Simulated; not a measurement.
# Be(0001) / 5.0 Å vacuum / Be(0001): how fine must the k-mesh be?

How does the current of Be(0001) / 5.0 Å vacuum / Be(0001) move with the k-mesh?

Calculated with an electronic-structure code; plane-wave DFT, PBE, PAW files; density and current solved under bias between two reservoirs (Landauer), atoms on ideal sites.

## Step 1: The structure

The cell holds 28 atoms: 28 Be. Cell: a = 2.287 Å, b = 2.287 Å, c = 65.583 Å, α = 90.0°, β = 90.0°, γ = 120.0°. It derives from Be. Regions: left lead, 14 atoms (14 Be); right lead, 14 atoms (14 Be). Vacuum lies along c.

## Step 2: Transmission mesh of span 12 Å

This rung takes 6×6 points for the density and 8×8 for the transmission; the ladder names a rung by the width, 12 Å, that the transmission's count times the spacing of lattice rows has to reach. The coarsest rung comes first, to see how wrong a quick look can be.

8

input.yaml reads:

```yaml
crystal:
  lattice:
    - [2.2866, 0.0, 0.0]
    - [-1.1433, 1.9802536883, 0.0]
    - [0.0, 0.0, 65.5829]
  atoms:
    - { symbol: Be, position: [0.3333333333, 0.6666666667, 0.1067351398] }
    - { symbol: Be, position: [0.6666666667, 0.3333333333, 0.1340539988] }
    - { symbol: Be, position: [0.3333333333, 0.6666666667, 0.1613728579] }
    - { symbol: Be, position: [0.6666666667, 0.3333333333, 0.1886917169] }
    - { symbol: Be, position: [0.3333333333, 0.6666666667, 0.2160105759] }
    - { symbol: Be, position: [0.6666666667, 0.3333333333, 0.243329435] }
    - { symbol: Be, position: [0.3333333333, 0.6666666667, 0.270648294] }
    - { symbol: Be, position: [0.6666666667, 0.3333333333, 0.297967153] }
    - { symbol: Be, position: [0.3333333333, 0.6666666667, 0.3252860121] }
    - { symbol: Be, position: [0.6666666667, 0.3333333333, 0.3526048711] }
    - { symbol: Be, position: [0.3333333333, 0.6666666667, 0.3799237301] }
    - { symbol: Be, position: [0.6666666667, 0.3333333333, 0.4072425892] }
    - { symbol: Be, position: [0.3333333333, 0.6666666667, 0.4345614482] }
    - { symbol: Be, position: [0.6666666667, 0.3333333333, 0.4618803072] }
    - { symbol: Be, position: [0.6666666667, 0.3333333333, 0.5381196928] }
    - { symbol: Be, position: [0.3333333333, 0.6666666667, 0.5654385518] }
    - { symbol: Be, position: [0.6666666667, 0.3333333333, 0.5927574108] }
    - { symbol: Be, position: [0.3333333333, 0.6666666667, 0.6200762699] }
    - { symbol: Be, position: [0.6666666667, 0.3333333333, 0.6473951289] }
    - { symbol: Be, position: [0.3333333333, 0.6666666667, 0.6747139879] }
    - { symbol: Be, position: [0.6666666667, 0.3333333333, 0.702032847] }
    - { symbol: Be, position: [0.3333333333, 0.6666666667, 0.729351706] }
    - { symbol: Be, position: [0.6666666667, 0.3333333333, 0.756670565] }
    - { symbol: Be, position: [0.3333333333, 0.6666666667, 0.7839894241] }
    - { symbol: Be, position: [0.6666666667, 0.3333333333, 0.8113082831] }
    - { symbol: Be, position: [0.3333333333, 0.6666666667, 0.8386271421] }
    - { symbol: Be, position: [0.6666666667, 0.3333333333, 0.8659460012] }
    - { symbol: Be, position: [0.3333333333, 0.6666666667, 0.8932648602] }
kpoints:
  mp_grid: { grid: [6, 6, 1] }
hamiltonian:
  xc: pbe
scf:
  occupations: { method: fermi_dirac, width: 0.1 }
  max_iter: 80
output:
  current_voltage:
    leads: [[6, 8], [20, 22]]
    bias: [0.5]
    kmesh: [8, 8]
    de: 0.036
    electrode_ends: [13, 14]
  write_potential: true
  write_density: true
  volumetric_format: npy
```

Started as:

```
$ dft run input.yaml --threads 8 --pin off --max-ram 14336MiB --backend cpu --events-out ev --progress --plain --runs-dir out
```

Numbers of over 12 decimals in the logs are rounded to 6 here.

The program printed:

```text
Engine: dft, aarch64-unknown-linux-gnu
Pseudopotentials: kind: paw
Pseudopotential: Be, paw, valence charge 2, recommended cutoff 420 eV (normal), Be.paw
Functional definition: PBE
  parameter kappa = 0.804
  parameter beta = 0.066725
  exchange = pbe_x(kappa = kappa, mu = beta*pi^2/3)
  correlation = pbe_c(beta = beta)
Crystal: 28 atoms, lattice volume = 296.963 Å³
Basis set: ecut = 420 eV, 5775 PW (Γ)
Bands: 56, of which v1, the nominal top of the filled ones, is band 28 counted from 1 (27 counted from 0)
Symmetry: 12 space group operations
Space group: P-6m2 (ITA 187), of the structure as read, at distance tolerance 6.7e-5 Å
k-points: 7 of 36 (time reversal used)
Non-local potential: Be, projectors of the file, l = 0: 2, l = 1: 2, l = 2: 1
PAW form: soft (Blöchl's): semilocal exchange-correlation on the pseudo side does not see the compensation charge
PAW one-centre angular grid: Be, 110 points (default); XC on 64 Gauss nodes
Initial density: superposition of atomic densities (neutral atoms: chi_scale 0, normalization atom), corrected by the library's trained network
Initial wavefunctions: pseudopotential atomic-orbital guess
Functional: x = pbe(κ = 0.804, μ = 0.219515), c = pbe(β = 0.066725)
SCF iter   1: F=—  HF=-2594.935717 eV  |F-HF|=—  |Δ(HF+E_count)|=         —  Δρ=7.36e-3  dr2=1.49e1  ethr=1.77e-3  ⟨swp⟩=10.7  Hψ=2970  notcnv=0  defer=74
preconditioner: auto → LDOS  [metal: Δε(μ)=0.252 eV  Ē_g=9.349 eV  σ=0.100 eV  W_gap=0.48  n_scr=42 (ndim 8)  ℏωp=16.1 eV  f_vac=0.169  D(μ)=3.85/eV (n_scr^D=30)  β→1.0]
SCF iter   2: F=—  HF=-2594.949058 eV  |F-HF|=—  |Δ(HF+E_count)|=   1.33e-2  Δρ=1.13e-2  dr2=3.98e1  ethr=1.77e-3  ⟨swp⟩=2.3  Hψ=535  notcnv=0  defer=90  recentre
SCF iter   3: F=—  HF=-2594.682579 eV  |F-HF|=—  |Δ(HF+E_count)|=   2.66e-1  Δρ=4.57e-3  dr2=6.89e0  ethr=1.77e-3  ⟨swp⟩=2.4  Hψ=533  notcnv=0  defer=79
SCF iter   4: F=—  HF=-2594.550928 eV  |F-HF|=—  |Δ(HF+E_count)|=   1.32e-1  Δρ=1.67e-3  dr2=2.43e-1  ethr=1.77e-3  ⟨swp⟩=1.7  Hψ=459  notcnv=0  defer=74
SCF iter   5: F=—  HF=-2594.538136 eV  |F-HF|=—  |Δ(HF+E_count)|=   1.28e-2  Δρ=5.82e-4  dr2=3.16e-2  ethr=4.35e-4  ⟨swp⟩=1.1  Hψ=339  notcnv=0  defer=82
SCF iter   6: F=—  HF=-2594.537800 eV  |F-HF|=—  |Δ(HF+E_count)|=   3.35e-4  Δρ=1.93e-4  dr2=2.40e-3  ethr=5.64e-5  ⟨swp⟩=1.4  Hψ=340  notcnv=0  defer=89
SCF iter   7: F=—  HF=-2594.537709 eV  |F-HF|=—  |Δ(HF+E_count)|=   9.15e-5  Δρ=5.28e-5  dr2=2.83e-4  ethr=4.29e-6  ⟨swp⟩=1.6  Hψ=332  notcnv=0  defer=89
SCF iter   8: F=—  HF=-2594.537713 eV  |F-HF|=—  |Δ(HF+E_count)|=   4.01e-6  Δρ=1.80e-5  dr2=9.43e-6  ethr=5.04e-7  ⟨swp⟩=2.0  Hψ=394  notcnv=0  defer=89
SCF iter   9: F=—  HF=-2594.537699 eV  |F-HF|=—  |Δ(HF+E_count)|=   1.37e-5  Δρ=8.89e-6  dr2=1.18e-5  ethr=1.68e-8  ⟨swp⟩=2.1  Hψ=534  notcnv=0  defer=90
SCF iter  10: F=—  HF=-2594.537699 eV  |F-HF|=—  |Δ(HF+E_count)|=   1.57e-7  Δρ=2.27e-6  dr2=3.41e-7  ethr=1.68e-8  ⟨swp⟩=1.0  Hψ=294  notcnv=0  defer=90
SCF iter  11: F=-2594.537699 eV  HF=-2594.537699 eV  |F-HF|=6.86e-8  |Δ(HF+E_count)|=   2.69e-8  Δρ=1.49e-6  dr2=7.36e-8  ethr=1.79e-10  ⟨swp⟩=26.9  Hψ=2448  notcnv=0
SCF 1 converged in 11 iterations: F = -2594.537699 eV  dr2 = 7.36e-8
  greatest PAW one-centre occupation: 0.358 electrons in one spin orbital (limit 2), on the Be atom at site 15 (counted from 0), in its partial waves of l = 0
bias +0 V, iteration  1: dr2 1.25e-1 eV, mean Fermi level 4.3878 eV
bias +0 V, iteration  2: dr2 4.82e-3 eV, mean Fermi level 4.3892 eV
bias +0 V, iteration  3: dr2 1.73e-4 eV, mean Fermi level 4.3895 eV
bias +0 V, iteration  4: dr2 1.33e-5 eV, mean Fermi level 4.3897 eV
bias +0 V, iteration  5: dr2 9.31e-7 eV, mean Fermi level 4.3897 eV
bias +0 V, iteration  6: dr2 1.26e-7 eV, mean Fermi level 4.3897 eV
bias +0 V, iteration  7: dr2 1.36e-8 eV, mean Fermi level 4.3898 eV
bias +0.5 V, iteration  1: dr2 6.23e1 eV, mean Fermi level 4.4691 eV
bias +0.5 V, iteration  2: dr2 1.03e1 eV, mean Fermi level 4.3920 eV
bias +0.5 V, iteration  3: dr2 6.80e-1 eV, mean Fermi level 4.3972 eV
bias +0.5 V, iteration  4: dr2 2.53e-1 eV, mean Fermi level 4.3966 eV
bias +0.5 V, iteration  5: dr2 1.64e-2 eV, mean Fermi level 4.3933 eV
bias +0.5 V, iteration  6: dr2 2.35e-3 eV, mean Fermi level 4.3928 eV
bias +0.5 V, iteration  7: dr2 8.78e-4 eV, mean Fermi level 4.3930 eV
bias +0.5 V, iteration  8: dr2 2.07e-4 eV, mean Fermi level 4.3931 eV
bias +0.5 V, iteration  9: dr2 4.04e-5 eV, mean Fermi level 4.3930 eV
bias +0.5 V, iteration 10: dr2 2.93e-5 eV, mean Fermi level 4.3930 eV
bias +0.5 V, iteration 11: dr2 1.02e-5 eV, mean Fermi level 4.3930 eV
bias +0.5 V, iteration 12: dr2 2.46e-7 eV, mean Fermi level 4.3930 eV
bias +0.5 V, iteration 13: dr2 8.35e-9 eV, mean Fermi level 4.3930 eV
transmission: 30 of 300 steps passed
transmission: 60 of 300 steps passed
[...]
transmission: 300 of 300 steps passed
WARN: The output density's exchange-correlation potential varies sharply where the density is thin. Do not read a vacuum level from v_tot or v_xc, or from such a field of the output density. On a cell that repeats whose density bears no net charge and no dipole along the vacuum's axis use v_es (v_loc + v_h of the components); under efield.dipole_correction with no amplitude use v_es + v_field, which holds any externa [...]
SCF converged after 11 iterations
Free energy (F): -2594.537699 eV
Harris-Foulkes:  -2594.537699 eV  (|F-HF|=6.86e-8)
Internal energy: -2594.291562 eV  (E = F + TS)
E sigma→0 (E₀):  -2594.414630 eV
Entropy (-TS):   -0.246137 eV (-8.791 meV/atom)
Fermi energy:    4.377835 eV
--- Per-component energies (eV) ---
  E_band       = 14.229396
  E_kinetic    = 572.039128
  E_local      = -19059.199898  (includes V_loc(G=0)·N_el)
  E_nonlocal   = 123.696195
  E_hartree    = 9495.120129
  E_xc         = -546.731096
  E_vxc        = -573.177854  (∫ρ·V_xc dr)
  E_paw        = -1667.365174  (= ΣΔE_a)
  E_vpaw       = -39.388708  (= ΣTr[D̂ρ^β])
  E_aug_tail   = -0.000020  (compensation charges beyond the density's cutoff)
  E_ewald      = 8488.149175
  E_smearing   = -0.246137  (= −TS)
  E_closure    = -0.000000  (closes the sum)
  Σ components = -2594.537699   (vs F -2594.537699, Δ=0.00e0)
--- Band table (eV; the first three rows and the last of 7) ---
  k-point 0: bands = [... 24 lower, 0.3876, 0.3997, 1.5955, 1.7469, 1.7493, 1.9407, 6.5295, 6.5635, ... 24 higher]
  k-point 1: bands = [... 24 lower, 1.3337, 1.3480, 2.5451, 2.6800, 2.6878, 2.8557, 6.7874, 6.8187, ... 24 higher]
  k-point 2: bands = [... 24 lower, 3.7472, 3.7660, 4.8107, 4.8580, 5.3431, 5.3997, 6.4634, 6.5122, ... 24 higher]
  k-point 6: bands = [... 24 lower, 4.0407, 4.0407, 4.0645, 4.0646, 4.0648, 4.0648, 4.0777, 4.0777, ... 24 higher]
--- Current–voltage curve ---
  leads      : [6, 8] from 7.00 to 30.29 and [20, 22] from 35.29 to 58.58 Å, reservoirs outside 21.82 and 43.76
  electrodes : end at 30.29 and 35.29 Å
  density    : 77 bands, filled at a thermal energy of 1.000e-1 eV; current at 300 K
  bias (V)   current (A)   every other point   every other energy   edges, levels   drop (V)   electrons moved   misfit (meV)   iterations
        +0      0.0000e0            0.0000e0             0.0000e0        0.0000e0     +0.000            0.00e0           67.0   7
      +0.5     2.9856e-8           1.4241e-8            2.9858e-8        0.0000e0     +0.493           4.29e-3           69.4   13
  At 0 V the conductance is 1.1165e-7 S, 2.4657e12 S/m².
```

Run time: 28 s. Hardware: 8 threads of Arm Neoverse N1, shared host; peak memory 1 GiB.

The run finished; it serves as a test, and its numbers are not taken as the result.

## Step 3: Transmission mesh of span 25 Å

This rung takes 10×10 points for the density and 14×14 for the transmission; the ladder names a rung by the width, 25 Å, that the transmission's count times the spacing of lattice rows has to reach.

 

input.yaml: that of step 2 with these lines changed.

```diff
@@ -35,3 +35,3 @@
 kpoints:
-  mp_grid: { grid: [6, 6, 1] }
+  mp_grid: { grid: [10, 10, 1] }
 hamiltonian:
@@ -45,3 +45,3 @@
     bias: [0.5]
-    kmesh: [8, 8]
+    kmesh: [14, 14]
     de: 0.036
```

The program printed:

```text
[...]
Crystal: 28 atoms, lattice volume = 296.963 Å³
Basis set: ecut = 420 eV, 5775 PW (Γ)
Bands: 56, of which v1, the nominal top of the filled ones, is band 28 counted from 1 (27 counted from 0)
Symmetry: 12 space group operations
[...]
k-points: 14 of 100 (time reversal used)
[...]
SCF iter   1: F=—  HF=-2595.163023 eV  |F-HF|=—  |Δ(HF+E_count)|=         —  Δρ=3.03e-3  dr2=2.23e0  ethr=1.77e-3  ⟨swp⟩=10.1  Hψ=5684  notcnv=0  defer=142
[...]
SCF iter   7: F=-2595.118518 eV  HF=-2595.118518 eV  |F-HF|=8.38e-9  |Δ(HF+E_count)|=   1.31e-8  Δρ=9.24e-7  dr2=1.37e-8  ethr=1.79e-10  ⟨swp⟩=3.0  Hψ=1400  notcnv=0
SCF 1 converged in 7 iterations: F = -2595.118518 eV  dr2 = 1.37e-8
[...]
bias +0 V, iteration  1: dr2 2.01e-2 eV, mean Fermi level 4.6198 eV
bias +0 V, iteration  2: dr2 9.27e-4 eV, mean Fermi level 4.6229 eV
bias +0 V, iteration  3: dr2 3.78e-5 eV, mean Fermi level 4.6226 eV
bias +0 V, iteration  4: dr2 5.74e-7 eV, mean Fermi level 4.6227 eV
bias +0 V, iteration  5: dr2 1.72e-8 eV, mean Fermi level 4.6227 eV
bias +0.5 V, iteration  1: dr2 4.97e1 eV, mean Fermi level 4.6255 eV
bias +0.5 V, iteration  2: dr2 7.09e0 eV, mean Fermi level 4.6250 eV
bias +0.5 V, iteration  3: dr2 6.11e-2 eV, mean Fermi level 4.6214 eV
bias +0.5 V, iteration  4: dr2 1.47e-3 eV, mean Fermi level 4.6229 eV
bias +0.5 V, iteration  5: dr2 4.49e-5 eV, mean Fermi level 4.6231 eV
bias +0.5 V, iteration  6: dr2 3.17e-5 eV, mean Fermi level 4.6228 eV
bias +0.5 V, iteration  7: dr2 4.15e-6 eV, mean Fermi level 4.6228 eV
bias +0.5 V, iteration  8: dr2 1.35e-6 eV, mean Fermi level 4.6228 eV
bias +0.5 V, iteration  9: dr2 9.99e-8 eV, mean Fermi level 4.6228 eV
transmission: 86 of 720 steps passed
transmission: 146 of 720 steps passed
[...]
transmission: 720 of 720 steps passed
[...]
SCF converged after 7 iterations
Free energy (F): -2595.118518 eV
[...]
Internal energy: -2594.943923 eV  (E = F + TS)
E sigma→0 (E₀):  -2595.031221 eV
Entropy (-TS):   -0.174595 eV (-6.236 meV/atom)
Fermi energy:    4.620426 eV
[...]
--- Band table (eV; the first three rows and the last of 14) ---
  k-point 0: bands = [... 24 lower, 0.1000, 0.1057, 1.8785, 2.0427, 2.0435, 2.2094, 6.2365, 6.2588, ... 24 higher]
  k-point 1: bands = [... 24 lower, 0.4483, 0.4544, 2.2111, 2.3686, 2.3699, 2.5283, 6.3402, 6.3625, ... 24 higher]
  k-point 2: bands = [... 24 lower, 1.4740, 1.4814, 3.1857, 3.3210, 3.3277, 3.4618, 6.5717, 6.5950, ... 24 higher]
  k-point 13: bands = [... 24 lower, 4.4048, 4.4050, 4.4546, 4.4546, 4.6153, 4.6155, 4.7658, 4.7671, ... 24 higher]
--- Current–voltage curve ---
[...]
electrodes : end at 30.29 and 35.29 Å
  density    : 76 bands, filled at a thermal energy of 1.000e-1 eV; current at 300 K
[...]
+0.5     1.3196e-8           2.8912e-8            1.3189e-8      4.5797e-12     +0.494           4.52e-3           88.0   9
  At 0 V the conductance is 3.8711e-8 S, 8.5491e11 S/m².
```

It took 42 s on 8 threads; peak memory 1.2 GiB; 4.9 min of CPU time.

The run finished; it serves as a test, and its numbers are not taken as the result.

## Step 4: Transmission mesh of span 50 Å

This rung takes 10×10 points for the density and 26×26 for the transmission; the ladder names a rung by the width, 50 Å, that the transmission's count times the spacing of lattice rows has to reach.

r

input.yaml: that of step 3 with these lines changed.

```diff
@@ -45,3 +45,3 @@
     bias: [0.5]
-    kmesh: [14, 14]
+    kmesh: [26, 26]
     de: 0.036
```

The program printed:

```text
[...]
Crystal: 28 atoms, lattice volume = 296.963 Å³
Basis set: ecut = 420 eV, 5775 PW (Γ)
Bands: 56, of which v1, the nominal top of the filled ones, is band 28 counted from 1 (27 counted from 0)
Symmetry: 12 space group operations
[...]
k-points: 14 of 100 (time reversal used)
[...]
SCF iter   1: F=—  HF=-2595.163023 eV  |F-HF|=—  |Δ(HF+E_count)|=         —  Δρ=3.03e-3  dr2=2.23e0  ethr=1.77e-3  ⟨swp⟩=10.1  Hψ=5684  notcnv=0  defer=142
[...]
SCF iter   7: F=-2595.118518 eV  HF=-2595.118518 eV  |F-HF|=8.38e-9  |Δ(HF+E_count)|=   1.31e-8  Δρ=9.24e-7  dr2=1.37e-8  ethr=1.79e-10  ⟨swp⟩=3.0  Hψ=1400  notcnv=0
SCF 1 converged in 7 iterations: F = -2595.118518 eV  dr2 = 1.37e-8
[...]
bias +0 V, iteration  1: dr2 2.01e-2 eV, mean Fermi level 4.6198 eV
bias +0 V, iteration  2: dr2 9.27e-4 eV, mean Fermi level 4.6229 eV
bias +0 V, iteration  3: dr2 3.78e-5 eV, mean Fermi level 4.6226 eV
bias +0 V, iteration  4: dr2 5.74e-7 eV, mean Fermi level 4.6227 eV
bias +0 V, iteration  5: dr2 1.72e-8 eV, mean Fermi level 4.6227 eV
bias +0.5 V, iteration  1: dr2 4.97e1 eV, mean Fermi level 4.6255 eV
bias +0.5 V, iteration  2: dr2 7.09e0 eV, mean Fermi level 4.6250 eV
bias +0.5 V, iteration  3: dr2 6.11e-2 eV, mean Fermi level 4.6214 eV
bias +0.5 V, iteration  4: dr2 1.47e-3 eV, mean Fermi level 4.6229 eV
bias +0.5 V, iteration  5: dr2 4.49e-5 eV, mean Fermi level 4.6231 eV
bias +0.5 V, iteration  6: dr2 3.17e-5 eV, mean Fermi level 4.6228 eV
bias +0.5 V, iteration  7: dr2 4.15e-6 eV, mean Fermi level 4.6228 eV
bias +0.5 V, iteration  8: dr2 1.35e-6 eV, mean Fermi level 4.6228 eV
bias +0.5 V, iteration  9: dr2 9.99e-8 eV, mean Fermi level 4.6228 eV
transmission: 210 of 2100 steps passed
transmission: 420 of 2100 steps passed
[...]
transmission: 2100 of 2100 steps passed
[...]
SCF converged after 7 iterations
Free energy (F): -2595.118518 eV
[...]
Internal energy: -2594.943923 eV  (E = F + TS)
E sigma→0 (E₀):  -2595.031221 eV
Entropy (-TS):   -0.174595 eV (-6.236 meV/atom)
Fermi energy:    4.620426 eV
[...]
--- Band table (eV; the first three rows and the last of 14) ---
  k-point 0: bands = [... 24 lower, 0.1000, 0.1057, 1.8785, 2.0427, 2.0435, 2.2094, 6.2365, 6.2588, ... 24 higher]
  k-point 1: bands = [... 24 lower, 0.4483, 0.4544, 2.2111, 2.3686, 2.3699, 2.5283, 6.3402, 6.3625, ... 24 higher]
  k-point 2: bands = [... 24 lower, 1.4740, 1.4814, 3.1857, 3.3210, 3.3277, 3.4618, 6.5717, 6.5950, ... 24 higher]
  k-point 13: bands = [... 24 lower, 4.4048, 4.4050, 4.4546, 4.4546, 4.6153, 4.6155, 4.7658, 4.7671, ... 24 higher]
--- Current–voltage curve ---
[...]
electrodes : end at 30.29 and 35.29 Å
  density    : 76 bands, filled at a thermal energy of 1.000e-1 eV; current at 300 K
[...]
At 0 V the conductance is 5.1248e-8 S, 1.1318e12 S/m².
```

The job ended after 56 s (8 threads; peak memory 1.2 GiB).

This step gave:

```yaml
free_energy: -2595.1185 eV
energy_at_zero_smearing: -2595.0312 eV
fermi_energy: 4.620 eV
conductance_at_0_v: 1.13e12 S/m²
conductance_at_0_v_per_cell: 6.61e-4 G₀
current_at_0p5_v: 8.99e-9 A
voltage_drop_at_0p5_v: 0.4939 V
cell_area: 4.528 Å²
i_v_at_the_lowest_positive_bias_per_cell: 2.32e-4 G₀
```

Cell area 4.528 Å². The current through one cell, I by bias:

```csv
bias (V),"current through one cell, I (nA)"
0.000,0
0.500,8.99
```

Curves for up to five of the biases; the window between the two Fermi levels is ±V/2. Table of transmission per spin, zone mean by energy, zero at the mean Fermi level; read off at these points:

```csv
energy (eV),0 V,0.5 V
-0.540,-,3.2e-4
-0.504,-,3.2e-4
-0.468,-,3.2e-4
-0.432,-,3.4e-4
-0.396,-,3.5e-4
-0.360,-,3.5e-4
-0.324,-,3.6e-4
-0.288,4.0e-4,3.7e-4
-0.252,4.1e-4,3.0e-4
-0.216,4.3e-4,3.6e-4
-0.180,4.5e-4,2.4e-4
-0.144,4.8e-4,2.4e-4
-0.108,5.2e-4,2.5e-4
-0.072,5.9e-4,2.5e-4
-0.036,5.1e-4,2.6e-4
0.000,5.3e-4,2.6e-4
0.036,0.00145,1.7e-4
0.072,3.1e-4,1.6e-4
0.108,3.3e-4,1.5e-4
0.144,3.5e-4,2.0e-4
0.180,3.8e-4,2.0e-4
0.216,4.2e-4,2.1e-4
0.252,3.4e-4,2.3e-4
0.288,2.1e-4,3.1e-4
0.324,-,3.1e-4
0.360,-,3.2e-4
0.396,-,3.3e-4
0.432,-,3.4e-4
0.468,-,2.3e-4
0.504,-,2.3e-4
0.540,-,1.9e-4
```

Table of open channels of the leads at 0 V, zone mean by energy, zero at the Fermi level:

```csv
energy (eV),channels left,channels right
-0.288,0.284,0.284
-0.252,0.266,0.266
-0.216,0.249,0.249
-0.180,0.249,0.249
-0.144,0.249,0.249
-0.108,0.222,0.222
-0.072,0.204,0.204
-0.036,0.204,0.204
0.000,0.186,0.186
0.036,0.186,0.186
0.072,0.169,0.169
0.108,0.151,0.151
0.144,0.151,0.151
0.180,0.142,0.142
0.216,0.142,0.142
0.252,0.142,0.142
0.288,0.124,0.124
```

Hartree potential energy less that at 0 V, planar mean, 0.5 V against z:

z (Å), Hartree potential energy less that at 0 V, planar mean, 0.5 V (eV) and a bar from the least value:
```
        2      0.089 ####################
        4      0.179 ##########################
        6      0.247 ##############################
        8      0.250 ##############################
       10      0.250 ##############################
       12      0.250 ##############################
       14      0.250 ##############################
       16      0.249 ##############################
       18      0.248 ##############################
       20      0.247 ##############################
       22      0.248 ##############################
       24      0.248 ##############################
       26      0.248 ##############################
       28      0.247 ##############################
       30      0.240 #############################
       32      0.122 ######################
       34     -0.194 ###
       36     -0.240 #
       38     -0.246 
       40     -0.247 
       42     -0.247 
       44     -0.245 
       46     -0.243 
       48     -0.245 
       50     -0.250 
       52     -0.251 
       54     -0.250 
       56     -0.249 
       58     -0.249 
       60     -0.237 #
       62     -0.160 #####
       64     -0.071 ###########
```

The biased cycles converged, and the potential of a lead differs from one period to the next by at most 88 meV, more than the few hundredths of an eV wanted.

(Part 1 of 2 ends here.)

[Logs are printed without paths, hosts, clocks, repeated set-up lines and the standing remarks that a program may print on its own settings, such as how far it seeks lower states.]

[Hosts, paths, dates, database ids (printed as entryN), source tags and the programs' standing remarks are cut or masked in the printed files.]
